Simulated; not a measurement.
# A ladder of settings on twisted 2H-MoSe2/1T-TaS2 bilayer, 87.80° (78 atoms), part 2 of 3

Aim: see how far forces and energy of twisted 2H-MoSe2/1T-TaS2 bilayer, 87.80° (78 atoms) move when the settings change, and what each change costs. A setting counts as converged where the r.m.s. difference of forces stays under 1 % of the r.m.s. force.

Kohn-Sham DFT, PBE+D4, PAW (set soft_2, large core), plane waves.

The cell: 13 Mo, 26 Se, 13 Ta and 26 S. Only the Γ point is sampled in the main run, in a cell whose shortest periodic width is 10 Å. No spin–orbit coupling is included.

So far. Step 3 (Cutoff 500 eV): Forces differ from the reference by 0.25 meV/Å r.m.s., 0.13 % of their size, well within a tolerance of 1 %; the energy by -0.48 meV/atom. Step 4 (K-mesh 2×2×1): Forces differ from the reference by 36 meV/Å r.m.s., 19 % of their size, far over a tolerance of 1 %; the energy by -31 meV/atom. It took 7.5 min and 20 cycles; the reference's time can't be set against it, since the two runs asked for unlike analyses.

## (5) Cutoff 250 eV

A lower cutoff means fewer plane waves; the question is what that does to the forces. It goes from 420 to 250 eV.

input.yaml

```yaml
crystal:
  lattice:
    - [11.9885, 0.0, 0.0]
    - [-5.99425, 10.38235, 0.0]
    - [0.0, 0.0, 21.57]
  atoms:
    [... the 78 atom lines of step 2 ...]
kpoints:
  mp_grid: { grid: [1, 1, 1] }
hamiltonian:
  xc: pbe
  dispersion: d4
  pseudopotentials: { kind: paw, core: large }
scf:
  occupations: { method: fermi_dirac, width: 0.05 }
output:
  forces: true
  populations: true
  dos:
    method: { smearing: { sigma: 0.1 } }
    de: 0.1
    projected:
      site_lists:
        Mo: [Mo]
        S: [S]
        Se: [Se]
        Ta: [Ta]
        layer_1: [0, 1, 2, 3, 4, 5, 6, 7, 8, 9, 10, 11, 12, 13, 14, 15, 16, 17, 18, 19, 20, 21, 22, 23, 24, 25, 26, 27, 28, 29, 30, 31, 32, 33, 34, 35, 36, 37, 38]
        layer_2: [39, 40, 41, 42, 43, 44, 45, 46, 47, 48, 49, 50, 51, 52, 53, 54, 55, 56, 57, 58, 59, 60, 61, 62, 63, 64, 65, 66, 67, 68, 69, 70, 71, 72, 73, 74, 75, 76, 77]
  eigenvalues: true
basis:
  ecutwfc: "250 eV"
```

On the command line:

```
$ dft run input.yaml --threads 4 --pin off --max-ram 8192MiB --backend cpu --events-out ev --progress --plain --runs-dir out
```

Numbers of over 12 decimals in the logs are rounded to 6 here.

Log:

```text
Warning: basis.ecutwfc = 250 eV is below the records' recommended 420 eV, and the density's cutoff is lower with it unless basis.ecutrho_ratio is high enough to keep the records' density cutoff: compare with a run at a higher cutoff
[...]
Crystal: 78 atoms, lattice volume = 2684.792 Å³
Basis set: ecut = 250 eV, 24175 PW (Γ), exchange–correlation on 128×128×240 points (8 copies of the dense FFT grid, shifted against one another)
Bands: 410, of which v1, the nominal top of the filled ones, is band 332 counted from 1 (331 counted from 0)
Symmetry: 1 space group operations
[...]
k-points: 1
[...]
SCF iter   1: F=—  HF=-284131.319478 eV  |F-HF|=—  |Δ(HF+E_count)|=         —  Δρ=5.00e-2  dr2=1.42e2  ethr=3.10e-3  ⟨swp⟩=7.0  Hψ=1866  notcnv=0  defer=26
[...]
SCF iter  23: F=-284108.363858 eV  HF=-284108.363858 eV  |F-HF|=2.40e-8  |Δ(HF+E_count)|=   2.88e-8  Δρ=7.37e-7  dr2=4.88e-8  ethr=1.51e-11  ⟨swp⟩=15.0  Hψ=2300  notcnv=0
SCF 1 converged in 23 iterations: F = -284108.363858 eV  dr2 = 4.88e-8
[...]
SCF converged after 23 iterations
Free energy (F): -284108.363858 eV
[...]
Internal energy: -284108.028657 eV  (E = F + TS)
E sigma→0 (E₀):  -284108.196257 eV
Entropy (-TS):   -0.335201 eV (-4.297 meV/atom)
Fermi energy:    3.848242 eV
[...]
--- Forces (eV/Å), atoms counted from 1 ---
  atom   1  Mo    -0.28016898     0.09775802    -0.05813971
  atom   2  Se     0.03881691     0.01580586    -0.24181257
  atom   3  Se     0.01690822    -0.08554365     0.23271687
  atom   4  Mo     0.00705884     0.55473746    -0.30784334
  atom   5  Se    -0.24705893    -0.07859321     0.15335877
  atom   6  Se     0.10614635    -0.01441247     0.25258437
  atom   7  Mo    -0.33498466    -0.22742740    -0.19585540
  atom   8  Se    -0.00912781    -0.13051888    -0.01533936
  atom   9  Se    -0.02003025    -0.18189781     0.29872165
  atom  10  Mo     0.05063651    -0.23643330     0.07367004
  atom  11  Se    -0.01153330     0.05302452    -0.20134631
  atom  12  Se    -0.12673460    -0.06558954    -0.13357150
  atom  13  Mo    -0.02351744     0.13514547    -0.40762290
  atom  14  Se     0.25994509     0.06191866    -0.15591822
[...]
atom  77  S     -0.14460030     0.01093125     0.48698175
  atom  78  S      0.10966319     0.06905794    -0.17354861
  max |Σ_I F_I| component: 3.03e-4 eV/Å
--- Band table (eV) ---
[...]
--- Löwdin populations: 78 sites ---
  site symbol       q [e]
     0     Mo     13.6862
     1     Se      6.0602
     2     Se      6.0688
[...]
77      S      6.2070
  spilling = 0.007458 (of n_electrons = 663.000000)
```

Wall time 47 s (4 threads of Arm Neoverse V2, shared host); peak memory 1.8 GiB.

The program notes that the cutoff lies under the one recommended for these potentials.

Forces differ from the reference by 12 meV/Å r.m.s., 6.5 % of their size, far over a tolerance of 1 %; the energy by +213 meV/atom. The setting is coarser than the default on purpose.

## (6) Isolated slab (cell lengthened by the program)

Periodic images along the normal couple through the vacuum; this run cuts them off.

input.yaml, as its differences from that of step 5:

```diff
@@ -7,2 +7,3 @@
     [... the 78 atom lines of step 2 ...]
+  periodic: [true, true, false]
 kpoints:
@@ -19,3 +20,3 @@
   dos:
-    method: { smearing: { sigma: 0.1 } }
+    method: { smearing: { sigma: 0.15 } }
     de: 0.1
@@ -30,3 +31,4 @@
   eigenvalues: true
-basis:
-  ecutwfc: "250 eV"
+  write_density: true
+  write_potential: true
+  volumetric_format: npy
```

Log:

```text
Warning: crystal.periodic: the lattice vector that does not repeat stood 0.000° off the slab's normal, 21.570 Å along it as the deck builds it. The run solves the slab on a vector along the normal, 43.002 Å long, with every atom where it was (on the deck's vector they left 11.97 Å outside them, and the widest stretch free of ions among them is 3.15 Å). [...]
crystal.periodic: the lattice vector that does not repeat stood 0.000° off the slab's normal, 21.570 Å along it as the deck builds it. The run solves the slab on a vector along the normal, 43.002 Å long, with every atom where it was (on the deck's vector they left 11.97 Å outside them, [...]
[...]
Crystal: 78 atoms, lattice volume = 5352.467 Å³
Basis set: ecut = 420 eV, 104405 PW (Γ), exchange–correlation on 162×162×576 points (8 copies of the dense FFT grid, shifted against one another)
Bands: 410, of which v1, the nominal top of the filled ones, is band 332 counted from 1 (331 counted from 0)
Symmetry: 1 space group operations
[...]
k-points: 1
[...]
SCF iter   1: F=—  HF=-284146.199381 eV  |F-HF|=—  |Δ(HF+E_count)|=         —  Δρ=3.45e-2  dr2=1.47e2  ethr=3.10e-3  ⟨swp⟩=10.0  Hψ=2566  notcnv=0  defer=20
[...]
SCF iter  23: F=—  HF=-284124.922617 eV  |F-HF|=—  |Δ(HF+E_count)|=   9.24e-8  Δρ=7.80e-7  dr2=1.27e-7  ethr=4.51e-11  ⟨swp⟩=2.0  Hψ=425  notcnv=0  defer=52
SCF iter  24: F=-284124.922617 eV  HF=-284124.922617 eV  |F-HF|=7.83e-8  |Δ(HF+E_count)|=   7.79e-8  Δρ=6.10e-7  dr2=4.44e-8  ethr=1.51e-11  ⟨swp⟩=29.0  Hψ=5132  notcnv=0
SCF 1 converged in 24 iterations: F = -284124.922617 eV  dr2 = 4.44e-8
[...]
SCF converged after 24 iterations
Free energy (F): -284124.922617 eV
[...]
Internal energy: -284124.588203 eV  (E = F + TS)
E sigma→0 (E₀):  -284124.755410 eV
Entropy (-TS):   -0.334414 eV (-4.287 meV/atom)
Fermi energy:    -5.051524 eV
[...]
Σ components = -284124.922617   (vs F -284124.922617, Δ=0.00e0)
--- Forces (eV/Å), atoms counted from 1 ---
  atom   1  Mo    -0.28074674     0.08723855    -0.06566428
  atom   2  Se     0.04131101     0.01563091    -0.22752483
  atom   3  Se     0.01783865    -0.08645188     0.22847765
  atom   4  Mo     0.02095285     0.57041591    -0.32155077
[...]
atom  78  S      0.10997633     0.06873213    -0.14493820
  max |Σ_I F_I| component: 4.87e-5 eV/Å
--- Band table (eV) ---
[...]
° read free of the cell's end (the report's vacuum.weakly_bound_levels)
--- Löwdin populations: 78 sites ---
  site symbol       q [e]
     0     Mo     13.6788
     1     Se      6.0617
     2     Se      6.0728
[...]
77      S      6.2073
  spilling = 0.007557 (of n_electrons = 663.000000)
```

Run time: 3.1 min. Hardware: 4 threads; peak memory 6.2 GiB.

The program notes that it set the height of the cell itself.

Forces differ from the reference by 1.9 meV/Å r.m.s., 0.98 % of their size; the energy by +0.74 meV/atom. It took 3.1 min and 24 cycles; the reference's time can't be set against it, since the two runs asked for unlike analyses.

Read from the output:

```yaml
free_energy: -284124.9226 eV
free_energy_per_atom: -3642.6272 eV/atom
scf_cycles: 24
r_m_s_force_component: 0.1915 eV/Å
longest_force: 0.6551 eV/Å
fermi_energy: -5.052 eV
levels_partly_filled_by_over_2_per_cent: 12
potential_4p5_a_over_the_upper_face: 5.203 eV
potential_4p5_a_under_the_lower_face: 4.9 eV
spilling_of_the_projection: 0.007557
```

Length of the force by element:

```tsv
element	coordination	atoms	mean length of the force (eV/Å)	spread	least	most
Mo	all	13	0.408	0.132	0.252	0.655
S	all	26	0.333	0.132	0.0876	0.630
Se	all	26	0.232	0.0806	0.102	0.459
Ta	all	13	0.285	0.132	0.141	0.619
```

Löwdin charges by element (they lack the spilled electrons, 0.064 e an atom on average):

```tsv
element	coordination	atoms	mean charge (e)	spread	least	most
Mo	all	13	0.317	0.003	0.312	0.321
S	all	26	-0.196	0.0088	-0.214	-0.174
Se	all	26	-0.0622	0.0082	-0.0779	-0.0454
Ta	all	13	0.586	0.0055	0.578	0.594
```

By region:

```tsv
region	atoms	mean length of the force (eV/Å)
layer 1	39	0.291
layer 2	39	0.317
```

States in the cell by windows of 0.5 eV, zero at the Fermi level; the larger projections on atomic orbitals stand beside the total:

```tsv
from (eV)	to (eV)	total	layer 1	layer 2	Se p	S p	Mo d	Ta d
-10	-7	0.0	0.0	0.0	0.0	0.0	0.0	0.0
-7	-6.5	3.4	0.1	3.3	0.1	1.9	0.0	0.9
-6.5	-6	10.7	0.4	10.2	0.3	6.0	0.1	2.7
-6	-5.5	20.3	14.4	5.7	10.4	3.4	2.7	1.6
-5.5	-5	37.3	17.0	19.9	11.6	13.8	4.9	4.6
-5	-4.5	22.4	7.4	14.6	4.4	10.0	2.8	3.3
-4.5	-4	41.0	21.3	19.2	13.2	12.1	5.3	6.1
-4	-3.5	40.5	15.4	24.7	10.0	15.6	4.8	8.3
-3.5	-3	31.4	13.9	17.1	8.7	12.4	5.0	3.6
-3	-2.5	36.0	21.4	13.9	13.5	12.1	7.4	1.4
-2.5	-2	35.2	18.3	16.4	12.8	13.3	4.7	2.6
-2	-1.5	27.1	22.2	4.6	14.9	4.1	6.8	0.4
-1.5	-1	14.8	14.1	0.6	4.3	0.4	9.3	0.1
-1	-0.5	17.2	13.2	3.7	4.0	3.5	9.0	0.2
-0.5	0	16.2	0.6	15.1	0.2	5.1	0.4	9.7
0	0.5	13.0	0.2	12.5	0.0	3.6	0.1	8.8
0.5	1	2.0	0.3	1.6	0.1	0.5	0.2	1.0
1	1.5	29.9	20.6	8.5	5.9	2.7	14.3	5.6
1.5	2	30.5	24.7	4.7	7.8	1.2	16.1	3.4
```

Between -26 and -10 eV lie 104 more states.

The stored curve holds about 457 of the 663 electrons; the rest, give or take the few that broadening carries across the Fermi level, lie in deeper levels below its range.

The levels nearest the highest filled one (over half full), pooled over k-points and spins:

```tsv
level less the highest filled one (eV)	occupation
-0.0473	1.95
-0.0279	1.93
-0.0195	1.92
-0.0163	1.91
-0.0094	1.90
0	1.88
0.203	0.416
0.219	0.319
0.238	0.23
0.245	0.205
0.251	0.183
0.261	0.153
```

Planar average of the electrostatic potential energy along the normal, with the Fermi level as zero, after a running mean with a triangular window 4 Å wide at its base:

```tsv
height (Å)	potential energy (eV)
0.0	4.90
1.2	4.90
2.4	4.89
3.7	4.13
4.9	-1.05
6.1	-8.41
7.3	-11.31
8.5	-10.55
9.9	-4.82
11.0	-0.24
12.2	-3.99
13.4	-9.73
14.6	-9.71
16.0	-2.87
17.2	3.06
18.4	5.09
19.6	5.20
20.8	5.20
22.1	5.20
23.3	5.20
24.5	5.20
25.7	5.20
26.9	5.20
28.2	5.20
29.4	5.20
30.6	5.19
31.8	5.11
33.0	4.97
34.3	4.90
35.5	4.90
36.7	4.90
37.9	4.90
39.1	4.90
40.5	4.90
41.7	4.90
42.9	4.90
```

## (7) Accuracy low

The program's preset is set to low. The cutoff stays at 420 eV, so this doesn't test the plane-wave basis.

input.yaml, as its differences from that of step 6:

```diff
@@ -7,3 +7,2 @@
     [... the 78 atom lines of step 2 ...]
-  periodic: [true, true, false]
 kpoints:
@@ -20,3 +19,3 @@
   dos:
-    method: { smearing: { sigma: 0.15 } }
+    method: { smearing: { sigma: 0.08 } }
     de: 0.1
@@ -31,4 +30,2 @@
   eigenvalues: true
-  write_density: true
-  write_potential: true
-  volumetric_format: npy
+accuracy: low
```

Log:

```text
[...]
Crystal: 78 atoms, lattice volume = 2684.792 Å³
Basis set: ecut = 420 eV, 52255 PW (Γ), exchange–correlation on 162×162×300 points (8 copies of the dense FFT grid, shifted against one another)
Bands: 410, of which v1, the nominal top of the filled ones, is band 332 counted from 1 (331 counted from 0)
Symmetry: 1 space group operations
[...]
k-points: 1
[...]
SCF iter   1: F=—  HF=-284146.289225 eV  |F-HF|=—  |Δ(HF+E_count)|=         —  Δρ=4.86e-2  dr2=1.26e2  ethr=3.10e-3  ⟨swp⟩=8.0  Hψ=1984  notcnv=0
[...]
SCF iter  23: F=-284124.980434 eV  HF=-284124.980434 eV  |F-HF|=6.19e-8  |Δ(HF+E_count)|=   5.24e-9  Δρ=7.29e-7  dr2=6.81e-8  ethr=1.51e-11  ⟨swp⟩=14.0  Hψ=2577  notcnv=0
SCF 1 converged in 23 iterations: F = -284124.980434 eV  dr2 = 6.81e-8
[...]
SCF converged after 23 iterations
Free energy (F): -284124.980434 eV
[...]
Internal energy: -284124.645750 eV  (E = F + TS)
E sigma→0 (E₀):  -284124.813092 eV
Entropy (-TS):   -0.334684 eV (-4.291 meV/atom)
Fermi energy:    3.849832 eV
[...]
--- Forces (eV/Å), atoms counted from 1 ---
  atom   1  Mo    -0.28152361     0.08729793    -0.06192296
  atom   2  Se     0.04131264     0.01555829    -0.22910131
  atom   3  Se     0.01784368    -0.08639539     0.22591217
  atom   4  Mo     0.02056165     0.57053978    -0.31727866
  atom   5  Se    -0.25244066    -0.07857924     0.17748923
  atom   6  Se     0.10973634    -0.01461392     0.24312302
  atom   7  Mo    -0.35858938    -0.22585012    -0.20391799
  atom   8  Se    -0.00846831    -0.13467227     0.00224672
  atom   9  Se    -0.01981098    -0.18822018     0.28979446
  atom  10  Mo     0.03645021    -0.23937287     0.07461738
  atom  11  Se    -0.01312288     0.05701866    -0.18244595
  atom  12  Se    -0.13165608    -0.06832043    -0.15294145
  atom  13  Mo    -0.01442474     0.13013256    -0.42152137
  atom  14  Se     0.26012393     0.06335569    -0.13933193
[...]
atom  77  S     -0.14395007     0.01186208     0.45494702
  atom  78  S      0.10966167     0.06841535    -0.14398628
  max |Σ_I F_I| component: 1.52e-4 eV/Å
--- Band table (eV) ---
[...]
--- Löwdin populations: 78 sites ---
  site symbol       q [e]
     0     Mo     13.6787
     1     Se      6.0623
     2     Se      6.0713
[...]
77      S      6.2067
  spilling = 0.007557 (of n_electrons = 663.000000)
```

Wall time 96 s (4 threads); peak memory 3.4 GiB.

Forces differ from the reference by 0.001 meV/Å r.m.s., 4.0e-4 % of their size. The change had no effect here: energy, forces and cycles are those of the reference.

## (8) What each setting buys

Each row is set against the plane-wave reference (Kohn-Sham DFT, PBE+D4, PAW (set soft_2, large core), plane waves; r.m.s. force component 0.192 eV/Å). Energies are set beside the reference only for runs with its functional, potentials and electron count. Times are for 4 threads of Arm Neoverse V2, shared host. The reference's time includes ELF and grids, which some other runs skip.

```tsv
run	Δ force, r.m.s. (meV/Å)	share of r.m.s. force (%)	Δ energy (meV/atom)	cycles	time	host memory (GiB)
reference	-	-	-	23	1.8 min	3.4
cutoff 500 eV	0.251	0.131	-0.480	23	1.8 min	4.2
k-mesh 2×2×1	35.9	18.7	-30.8	20	7.5 min	6.7
cutoff 250 eV	12.5	6.49	213	23	47 s	1.8
isolated slab (cell lengthened by the program)	1.88	0.977	0.741	24	3.1 min	6.2
accuracy low	0.001	4.0e-4	0	23	96 s	3.4
```

## (9) What the reference run shows

With the settings judged, the reference run is read for its physics.

Length of the force by element:

```tsv
element	coordination	atoms	mean length of the force (eV/Å)	spread	least	most
Mo	all	13	0.408	0.131	0.253	0.653
S	all	26	0.335	0.133	0.088	0.634
Se	all	26	0.231	0.0801	0.103	0.457
Ta	all	13	0.287	0.133	0.143	0.623
```

Intrinsic-atomic-orbital charges by element:

```tsv
element	coordination	atoms	mean charge (e)	spread	least	most
Mo	all	13	0.241	0.0034	0.236	0.246
S	all	26	-0.261	0.0083	-0.277	-0.241
Se	all	26	-0.116	0.008	-0.131	-0.0992
Ta	all	13	0.513	0.0061	0.505	0.522
```

By region:

```tsv
region	atoms	mean length of the force (eV/Å)	net charge (e)
layer 1	39	0.29	0.12
layer 2	39	0.319	-0.12
```

Density of states as counts of states in windows of 1 eV (from the Fermi level), total and the larger projections:

```tsv
from (eV)	to (eV)	total	layer 1	layer 2	Se p	S p	Mo d	Ta d
-18	-16	0.0	0.0	0.0	0.0	0.0	0.0	0.0
-16	-15	0.1	0.0	0.1	0.0	0.0	0.0	0.0
-15	-14	4.5	2.2	2.4	0.0	0.1	0.0	0.0
-14	-13	58.8	24.9	33.7	1.0	0.8	1.5	4.2
-13	-12	40.6	24.8	15.7	0.4	0.3	3.0	1.4
-12	-7	0.0	0.0	0.0	0.0	0.0	0.0	0.0
-7	-6	14.0	0.5	13.4	0.3	8.0	0.1	3.5
-6	-5	57.3	31.0	25.6	21.8	17.3	7.4	6.3
-5	-4	62.9	28.4	33.7	17.3	22.0	8.0	9.4
-4	-3	72.0	29.4	41.7	18.9	28.0	9.7	11.9
-3	-2	71.1	39.6	30.4	26.2	25.4	12.1	4.0
-2	-1	42.6	36.9	5.1	19.7	4.5	16.3	0.5
-1	0	33.5	13.9	18.8	4.2	8.6	9.5	9.9
0	1	14.9	0.5	14.0	0.2	4.1	0.3	9.8
1	2	59.2	44.3	13.2	13.4	3.9	29.7	9.0
```

The stored curve holds about 457 of the 663 electrons; the rest, give or take the few that broadening carries across the Fermi level, lie in deeper levels below its range.

The levels nearest the highest filled one (over half full), pooled over k-points and spins:

```tsv
level less the highest filled one (eV)	occupation
-0.0473	1.95
-0.0279	1.93
-0.0196	1.92
-0.0163	1.91
-0.0094	1.90
0	1.88
0.203	0.417
0.219	0.32
0.238	0.23
0.245	0.204
0.251	0.182
0.261	0.153
```

Planar average of the electrostatic potential energy along the normal, with the Fermi level as zero, after a running mean with a triangular window 4 Å wide at its base:

```tsv
height (Å)	potential energy (eV)
0.0	5.06
0.6	5.04
1.3	5.02
1.9	5.00
2.4	4.97
3.0	4.87
3.7	4.08
4.3	2.11
4.9	-0.84
5.5	-4.44
6.2	-8.57
6.8	-10.23
7.3	-11.28
7.9	-11.41
8.6	-10.19
9.2	-8.44
9.8	-5.26
10.4	-2.18
11.1	-0.43
11.6	-1.13
12.2	-3.90
12.8	-7.03
13.5	-9.85
14.1	-10.66
14.7	-9.48
15.2	-7.12
16.0	-3.00
16.5	0.33
17.1	2.75
17.7	4.29
18.4	5.03
19.0	5.11
19.6	5.11
20.1	5.10
20.9	5.08
21.4	5.06
```

Valence density in the ca plane at fractional y = 0.051, with atoms of Se and S within 0.2 Å of it. It is the smooth field of the valence electrons, not physical close to the nuclei.

Values in e/Å³, 13 rows by 16 columns, each cell a mean:
```
0.0 0.0 0.0 0.0 0.1 0.5 0.4 0.2 0.4 0.4 0.1 0.1 0.2 0.7 0.7 0.5
0.0 0.0 0.0 0.0 0.1 0.5 0.5 0.4 0.6 0.5 0.1 0.0 0.1 0.2 0.8 0.8
0.0 0.0 0.0 0.0 0.0 0.1 0.2 0.2 0.2 0.1 0.0 0.2 0.4 0.2 0.5 0.6
0.0 0.0 0.0 0.0 0.0 0.1 0.1 0.2 0.1 0.1 0.1 0.6 1.0 0.3 0.2 0.1
0.0 0.0 0.0 0.0 0.0 0.1 0.9 3.1 0.4 0.1 0.0 0.2 0.5 0.3 0.4 0.5
0.0 0.0 0.0 0.0 0.0 0.1 1.1 3.8 0.5 0.1 0.0 0.1 0.2 0.3 0.5 0.6
0.0 0.0 0.0 0.0 0.1 0.5 0.4 0.3 0.4 0.4 0.1 0.6 0.9 0.4 0.2 0.1
0.0 0.0 0.0 0.0 0.1 0.5 0.5 0.6 0.5 0.4 0.1 0.6 0.9 0.4 0.2 0.1
0.0 0.0 0.0 0.0 0.0 0.2 0.8 3.0 0.4 0.1 0.0 0.1 0.4 2.5 1.2 0.1
0.0 0.0 0.0 0.0 0.1 0.5 0.5 0.7 0.5 0.4 0.1 0.1 0.3 2.8 1.4 0.1
0.0 0.0 0.0 0.0 0.3 0.5 0.6 0.3 0.6 0.6 0.2 0.2 0.4 0.3 0.4 0.5
0.0 0.0 0.0 0.0 0.1 0.5 0.4 0.2 0.5 0.5 0.1 0.1 0.2 0.5 0.6 0.6
0.0 0.0 0.0 0.0 0.0 0.1 0.2 0.2 0.2 0.1 0.0 0.1 0.3 2.5 1.2 0.2
```
Columns run along c (16.0 Å, from fractional 0.02 to 0.77 of the cell), rows up along a (12.0 Å). Atoms in or near the plane, at fractional coordinates: Se at (0.43, 0.18), Se at (0.28, 0.18), S at (0.72, 0.87).

(Continued in part 3 of 3.)

[Logs are printed without paths, hosts, clocks, repeated set-up lines and the standing remarks that a program may print on its own settings, such as how far it seeks lower states.]

[Hosts, paths, dates, database ids (printed as entryN), source tags and the programs' standing remarks are cut or masked in the printed files.]
